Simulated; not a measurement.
# B on Ag(110): change of the work function, part 2 of 2

Aim: the work function of Ag(110) at several coverages of B (shortbridge site), and the dipole that each adsorbate carries.

Plane-wave DFT, PBE, built-in PAW (the session's first sound run).

So far, work function, upper face (eV): step 2 (the clean slab) 4.20; step 3 (21 atoms, coverage 0.25 ML, cell 2x2) 4.74; step 4 (22 atoms, coverage 0.5 ML, cell 2x2) 5.09.

**5. Adsorbate added, k-mesh 7×10×1, coverage 1 ML**

System of this step: Ag5B (B/Ag(110)). The cell holds 6 atoms: 5 Ag and 1 B. Cell: a = 4.090 Å, b = 2.892 Å, c = 25.617 Å, α = 90.0°, β = 90.0°, γ = 90.0°. Vacuum lies along c.

input.yaml reads:

```yaml
crystal:
  lattice:
    - [4.09, 0.0, 0.0]
    - [0.0, 2.8920667351, 0.0]
    - [0.0, 0.0, 25.6172616083]
  atoms:
    - { symbol: Ag, position: [0.0, 0.0, 0.3513256076] }
    - { symbol: Ag, position: [0.5, 0.5, 0.4077732245] }
    - { symbol: Ag, position: [0.0, 0.0, 0.4659453225] }
    - { symbol: Ag, position: [0.5, 0.5, 0.5255371925] }
    - { symbol: Ag, position: [0.0, 0.0, 0.5793581027] }
    - { symbol: B, position: [0.0, 0.5, 0.6486743924] }
kpoints:
  mp_grid: { grid: [7, 10, 1] }
hamiltonian:
  xc: pbe
scf:
  occupations: { method: fermi_dirac, width: 0.1 }
  convergence: { dr2_threshold: 1.0e-08 }
efield:
  axis: 3
  dipole_correction: true
  ramp_position: 0.97
  ramp_width: 0.06
relax:
  f_tol: 0.02
  max_steps: 60
  constraints: [{ sites: [0, 1] }]
output:
  bader: true
  write_potential: true
  write_density: true
  volumetric_format: npy
```

Launch:

```bash
$ dft run input.yaml --threads 4 --pin off --max-ram 12288MiB --backend cpu --events-out ev --progress --plain --runs-dir out
```

It took 55 s on 4 threads of Arm Neoverse V1, shared host; peak memory 0.8 GiB; 3.6 min of CPU time.

Relaxation path:

```csv
step,energy less that of the first step (eV),largest force component (eV/Å)
1,0.0000,1.0069
2,-0.0823,0.5379
3,-0.1085,0.3200
4,-0.1176,0.0183
```

Forces are held to the 4 operations that the run works with; a distortion that breaks them can't arise in this run.

The atoms that moved most (Å):

| atom | dx | dy | dz | length |
| --- | --- | --- | --- | --- |
| B6 | 0.000 | 0.000 | -0.124 | 0.124 |
| Ag5 | 0.000 | 0.000 | 0.102 | 0.102 |
| Ag3 | 0.000 | 0.000 | 0.025 | 0.025 |
| Ag4 | 0.000 | 0.000 | -0.019 | 0.019 |

Final coordinates:

```xyz
6
Lattice="4.0900 0.0000 0.0000 0.0000 2.8921 0.0000 0.0000 0.0000 25.6173" Properties=species:S:1:pos:R:3
Ag    0.0000    0.0000    9.0000
Ag    2.0450    1.4460   10.4460
Ag    0.0000    0.0000   11.9610
Ag    2.0450    1.4460   13.4440
Ag    0.0000    0.0000   14.9437
B     0.0000    1.4460   16.4929
```

Running mean over 1.446 Å of the planar mean; the ramp of the sawtooth is left out. Electron's electrostatic potential energy less the Fermi level against z:

```csv
z (Å),electron's electrostatic potential energy less the Fermi level (eV)
3.0,4.20
3.5,4.20
4.0,4.20
4.5,4.20
5.0,4.19
5.5,4.19
6.0,4.17
6.5,4.12
7.0,3.93
7.5,3.17
8.0,0.834
8.5,-2.48
9.0,-4.92
9.5,-5.71
10.0,-5.85
10.5,-5.76
11.0,-5.58
11.5,-5.60
12.0,-5.74
12.5,-5.76
13.0,-5.80
13.5,-5.86
14.0,-5.87
14.5,-5.83
15.0,-5.22
15.5,-3.70
16.0,-2.62
16.5,-1.47
17.0,0.400
17.5,3.16
18.0,4.60
18.5,4.99
19.0,5.09
19.5,5.11
20.0,5.12
20.5,5.12
21.0,5.12
21.5,5.12
22.0,5.12
22.5,5.12
```

The relaxation took 4 steps and lowered the energy by 0.12 eV; the largest force on the free atoms ends at 0.018 eV/Å.

The covered face has 5.12 eV, +0.92 eV against the clean one; the bare back face has moved by +0.01 eV, a measure of how thin the slab is.

**6. Work function against coverage**

This step: plane-wave DFT, PBE, built-in PAW; work function against coverage.

The runs are now put side by side.

Numbers from this step:

* work function of the clean face: 4.204 eV
* largest change of the work function: 0.9193 eV

Work function of the covered face against coverage:

```
coverage (adsorbates/nm²)  work function of the covered face (eV)
                     0.00                                    4.20
                     2.11                                    4.74
                     4.23                                    5.09
                     8.45                                    5.12
```

The dipole per adsorbate comes from the change of the cell's dipole. Coverage, by row:

| coverage (1/nm²) | coverage (ML) | work function (eV) | change (eV) | dipole per adsorbate, positive end outwards (debye) | mean height of the added atoms over the highest substrate atom (Å) |
| --- | --- | --- | --- | --- | --- |
| 2.114 | 0.25 | 4.741 | 0.5372 | -0.633 | 1.384 |
| 4.227 | 0.5 | 5.09 | 0.8864 | -0.537 | 1.386 |
| 8.454 | 1 | 5.123 | 0.9193 | -0.286 | 1.549 |

**7. The 0.25 ML cell at another level of theory, functional LDA**

This step: plane-wave DFT, LDA, built-in PAW.

System of this step: Ag20B (B/Ag(110)). The cell holds 21 atoms: 20 Ag and 1 B. Cell: a = 8.180 Å, b = 5.784 Å, c = 25.617 Å, α = 90.0°, β = 90.0°, γ = 90.0°. Vacuum lies along c.

The geometry is kept and the functional is LDA.

input.yaml reads:

```yaml
crystal:
  lattice:
    - [8.18, 0.0, 0.0]
    - [0.0, 5.7841334702, 0.0]
    - [0.0, 0.0, 25.6172616083]
  atoms:
    - { symbol: Ag, position: [0.0, 0.0, 0.3513256076] }
    - { symbol: Ag, position: [0.25, 0.25, 0.4077732245] }
    - { symbol: Ag, position: [0.0, -0.0003614536, 0.4672756263] }
    - { symbol: Ag, position: [0.2502263735, 0.25, 0.5260317823] }
    - { symbol: Ag, position: [0.0, -0.012202317, 0.5818681363] }
    - { symbol: Ag, position: [0.0, 0.5, 0.3513256076] }
    - { symbol: Ag, position: [0.25, 0.75, 0.4077732245] }
    - { symbol: Ag, position: [0.0, 0.5003614536, 0.4672756263] }
    - { symbol: Ag, position: [0.2522225854, 0.75, 0.5256552866] }
    - { symbol: Ag, position: [0.0, 0.512202317, 0.5818681363] }
    - { symbol: Ag, position: [0.5, 0.0, 0.3513256076] }
    - { symbol: Ag, position: [0.75, 0.25, 0.4077732245] }
    - { symbol: Ag, position: [0.5, 0.0004964142, 0.4662383749] }
    - { symbol: Ag, position: [0.7497736265, 0.25, 0.5260317823] }
    - { symbol: Ag, position: [0.5, 0.000621317, 0.5803458345] }
    - { symbol: Ag, position: [0.5, 0.5, 0.3513256076] }
    - { symbol: Ag, position: [0.75, 0.75, 0.4077732245] }
    - { symbol: Ag, position: [0.5, 0.4995035858, 0.4662383749] }
    - { symbol: Ag, position: [0.7477774146, 0.75, 0.5256552866] }
    - { symbol: Ag, position: [0.5, 0.499378683, 0.5803458345] }
    - { symbol: B, position: [0.0, 0.25, 0.6359084415] }
kpoints:
  mp_grid: { grid: [4, 5, 1] }
hamiltonian:
  xc: lda
scf:
  occupations: { method: fermi_dirac, width: 0.1 }
  convergence: { dr2_threshold: 1.0e-08 }
efield:
  axis: 3
  dipole_correction: true
  ramp_position: 0.97
  ramp_width: 0.06
output:
  write_potential: true
  write_density: true
  volumetric_format: npy
```

Run time: 2.7 min. Hardware: 4 threads; peak memory 5.7 GiB; 10 min of CPU time.

Numbers from this step:

```
energy at zero smearing        : -149300.0695 eV
work function, upper face      : 5.052 eV
work function, lower face      : 4.634 eV
dipole along the normal        : -0.1091 e·Å
step between the vacuum levels : 0.4174 eV
```

The work function comes to 5.05 eV, +0.31 eV from the first level.

**8. The 0.25 ML cell at another level of theory, functional RPBE**

This step: plane-wave DFT, RPBE, built-in PAW.

The geometry is kept and the functional is RPBE.

Changes to input.yaml since step 7:

```diff
@@ -30,3 +30,3 @@
 hamiltonian:
-  xc: lda
+  xc: rpbe
 scf:
```

Elapsed: 2.8 min, on 4 threads; peak memory 5.7 GiB; 11 min of CPU time.

This step gave:

```
energy at zero smearing        : -152120.0318 eV
work function, upper face      : 4.600 eV
work function, lower face      : 4.025 eV
dipole along the normal        : -0.1504 e·Å
step between the vacuum levels : 0.5753 eV
```

The work function comes to 4.60 eV, -0.14 eV from the first level.

**9. The 0.25 ML cell at another level of theory, functional PBEsol**

This step: plane-wave DFT, PBEsol, built-in PAW.

The geometry is kept and the functional is PBEsol.

Changes to input.yaml since step 8:

```diff
@@ -30,3 +30,3 @@
 hamiltonian:
-  xc: rpbe
+  xc: pbesol
 scf:
```

Wall time 2.9 min (4 threads); peak memory 5.8 GiB.

The work function comes to 4.81 eV, +0.07 eV from the first level.

**10. Comparing the runs**

Times are for 4 threads of Arm Neoverse V1, shared host. The runs compared:

| no. | functional | work function, upper face (eV) | dipole along the normal (e·Å) | time | memory (GiB) |
| --- | --- | --- | --- | --- | --- |
| 1 | lda | 5.052 | -0.1091 | 2.7 min | 5.7 |
| 2 | rpbe | 4.600 | -0.1504 | 2.8 min | 5.7 |
| 3 | pbesol | 4.815 | -0.1252 | 2.9 min | 5.8 |

**11. Varying the input: kpoints.mp_grid.grid = [9, 12, 1]**

This step: plane-wave DFT, PBE, built-in PAW.

System of this step: Ag5B (B/Ag(110)). The cell holds 6 atoms: 5 Ag and 1 B. Its edges and angles: a = 4.090 Å, b = 2.892 Å, c = 25.617 Å, α = 90.0°, β = 90.0°, γ = 90.0°. Vacuum lies along c.

A run with a changed input: it repeats the earlier run at 1 ML with kpoints.mp_grid.grid from [7, 10, 1] to [9, 12, 1].

input.yaml, the sections that differ from step 9:

```yaml
crystal:
  lattice:
    - [4.09, 0.0, 0.0]
    - [0.0, 2.8920667351, 0.0]
    - [0.0, 0.0, 25.6172616083]
  atoms:
    - { symbol: Ag, position: [0.0, 0.0, 0.3513256076] }
    - { symbol: Ag, position: [0.5, 0.5, 0.4077732245] }
    - { symbol: Ag, position: [0.0, 0.0, 0.4659453225] }
    - { symbol: Ag, position: [0.5, 0.5, 0.5255371925] }
    - { symbol: Ag, position: [0.0, 0.0, 0.5793581027] }
    - { symbol: B, position: [0.0, 0.5, 0.6486743924] }
kpoints:
  mp_grid: { grid: [9, 12, 1] }
hamiltonian:
  xc: pbe
relax:
  f_tol: 0.02
  max_steps: 60
  constraints: [{ sites: [0, 1] }]
output:
  bader: true
  write_potential: true
  write_density: true
  volumetric_format: npy
# scf, efield: as in step 9
```

It took 78 s on 4 threads; peak memory 0.9 GiB; 5.2 min of CPU time.

Step by step:

```
step  energy less that of the first step (eV)  largest force component (eV/Å)
   1                                   0.0000                          1.0093
   2                                  -0.0824                          0.5345
   3                                  -0.1075                          0.3240
   4                                  -0.1166                          0.0093
```

The run keeps the 4 symmetry operations that it works with, so distortions that break them were not tested.

The atoms that moved most (Å):

```
atom     dx     dy      dz  length
  B6  0.000  0.000  -0.142   0.142
 Ag5  0.000  0.000   0.085   0.085
 Ag4  0.000  0.000  -0.026   0.026
 Ag3  0.000  0.000   0.017   0.017
```

Final coordinates:

```cif
data_structure
_symmetry_space_group_name_H-M 'P 1'
_symmetry_Int_Tables_number 1
_cell_length_a 4.0900
_cell_length_b 2.8921
_cell_length_c 25.6173
_cell_angle_alpha 90.000
_cell_angle_beta 90.000
_cell_angle_gamma 90.000
_cell_volume 303.02
loop_
_atom_site_label
_atom_site_type_symbol
_atom_site_fract_x
_atom_site_fract_y
_atom_site_fract_z
_atom_site_occupancy
Ag1 Ag 0.00000 0.00000 0.35133 1
Ag2 Ag 0.50000 0.50000 0.40777 1
Ag3 Ag 0.00000 0.00000 0.46659 1
Ag4 Ag 0.50000 0.50000 0.52451 1
Ag5 Ag 0.00000 0.00000 0.58266 1
B6 B 0.00000 0.50000 0.64315 1
```

This step gave:

* energy at zero smearing: -38103.8077 eV
* work function, upper face: 5.135 eV
* work function, lower face: 4.191 eV
* dipole along the normal: -0.06175 e·Å
* step between the vacuum levels: 0.9447 eV

| quantity | this run | earlier run | difference |
| --- | --- | --- | --- |
| work function, upper face (eV) | 5.135 | 5.123 | 0.012 |
| work function, lower face (eV) | 4.191 | 4.196 | -0.0057 |
| dipole along the normal (e·Å) | -0.06175 | -0.06056 | -0.0012 |

What moves beyond 0.01 in its unit (for the dipole 0.5 % and 5e-5 e·Å): dipole along the normal (-0.00119 e·Å) and work function, upper face (+0.0125 eV).

**12. A changed input**

System of this step: Ag(110). The cell holds 5 atoms: 5 Ag. Its edges and angles: a = 4.090 Å, b = 2.892 Å, c = 23.784 Å, α = 90.0°, β = 90.0°, γ = 90.0°. Vacuum lies along c.

Another changed input: it repeats the earlier run at 0 ML with scf.lower_state_search to light, scf.mixing.algorithm to broyden and scf.mixing.beta to 0.5.

input.yaml, the sections that differ from step 11:

```yaml
crystal:
  lattice:
    - [4.09, 0.0, 0.0]
    - [0.0, 2.8920667351, 0.0]
    - [0.0, 0.0, 23.7841334701]
  atoms:
    - { symbol: Ag, position: [0.0, 0.0, 0.3784035273] }
    - { symbol: Ag, position: [0.5, 0.5, 0.4392017637] }
    - { symbol: Ag, position: [0.0, 0.0, 0.5] }
    - { symbol: Ag, position: [0.5, 0.5, 0.5607982363] }
    - { symbol: Ag, position: [0.0, 0.0, 0.6215964727] }
kpoints:
  mp_grid: { grid: [7, 10, 1] }
scf:
  occupations: { method: fermi_dirac, width: 0.1 }
  convergence: { dr2_threshold: 1.0e-08 }
  lower_state_search: light
  mixing: { algorithm: broyden, beta: 0.5 }
output:
  write_potential: true
  write_density: true
  volumetric_format: npy
# hamiltonian, efield, relax: as in step 11
```

Elapsed: 28 s, on 4 threads; peak memory 0.74 GiB; 1.8 min of CPU time.

Step by step:

```
step  energy less that of the first step (eV)  largest force component (eV/Å)
   1                                   0.0000                          0.3613
   2                                  -0.0175                          0.0818
   3                                  -0.0198                          0.0088
```

The run keeps the 4 symmetry operations that it works with, so distortions that break them were not tested.

The atoms that moved most (Å):

| atom | dx | dy | dz | length |
| --- | --- | --- | --- | --- |
| Ag4 | 0.000 | 0.000 | 0.125 | 0.125 |
| Ag5 | 0.000 | 0.000 | 0.057 | 0.057 |
| Ag3 | 0.000 | 0.000 | 0.044 | 0.044 |

Final coordinates:

```xyz
5
Lattice="4.0900 0.0000 0.0000 0.0000 2.8921 0.0000 0.0000 0.0000 23.7841" Properties=species:S:1:pos:R:3
Ag    0.0000    0.0000    9.0000
Ag    2.0450    1.4460   10.4460
Ag    0.0000    0.0000   11.9362
Ag    2.0450    1.4460   13.4628
Ag    0.0000    0.0000   14.8416
```

Numbers from this step:

| Item | Value |
| --- | --- |
| energy at zero smearing | -37951.4209 eV |
| work function, upper face | 4.203 eV |
| dipole along the normal | -9.32e-4 e·Å |

```csv
quantity,this run,earlier run,difference
"work function, upper face (eV)",4.203,4.204,-5.9e-4
dipole along the normal (e·Å),-9.32e-4,-0.001004,7.2e-5
```

What moves beyond 0.01 in its unit (for the dipole 0.5 % and 5e-5 e·Å): dipole along the normal (+7.23e-05 e·Å).

**13. Summary of results**

```
work function of the clean face                        : 4.20 eV
work function at 0.25 ML                               : 4.74 eV
work function at 0.5 ML                                : 5.09 eV
work function at 1 ML                                  : 5.12 eV
dipole per adsorbate at 0.25 ML, positive end outwards : -0.63 D
```

In words: B raises the work function of Ag(110) at the lowest coverage, by 0.54 eV: the adsorbate layer has its negative end outwards. The dipole per adsorbate falls from 0.63 to 0.29 D as the layer fills. Neighbouring dipoles depolarise each other, and heights and bonding change with coverage too. The slab has 5 layers, at the tabulated experimental lattice constant, one starting site was run, and quantum-size effects of a slab this thin can reach one or two tenths of an eV.

[Logs are printed without paths, hosts, clocks, repeated set-up lines and the standing remarks that a program may print on its own settings, such as how far it seeks lower states.]

[Hosts, paths, dates, database ids (printed as entryN), source tags and the programs' standing remarks are cut or masked in the printed files.]

[Maps of the electrostatic potential energy from the program leave out the sawtooth potential of an applied field or a dipole correction, so their vacuum need not be flat; planar profiles and work functions include it.]
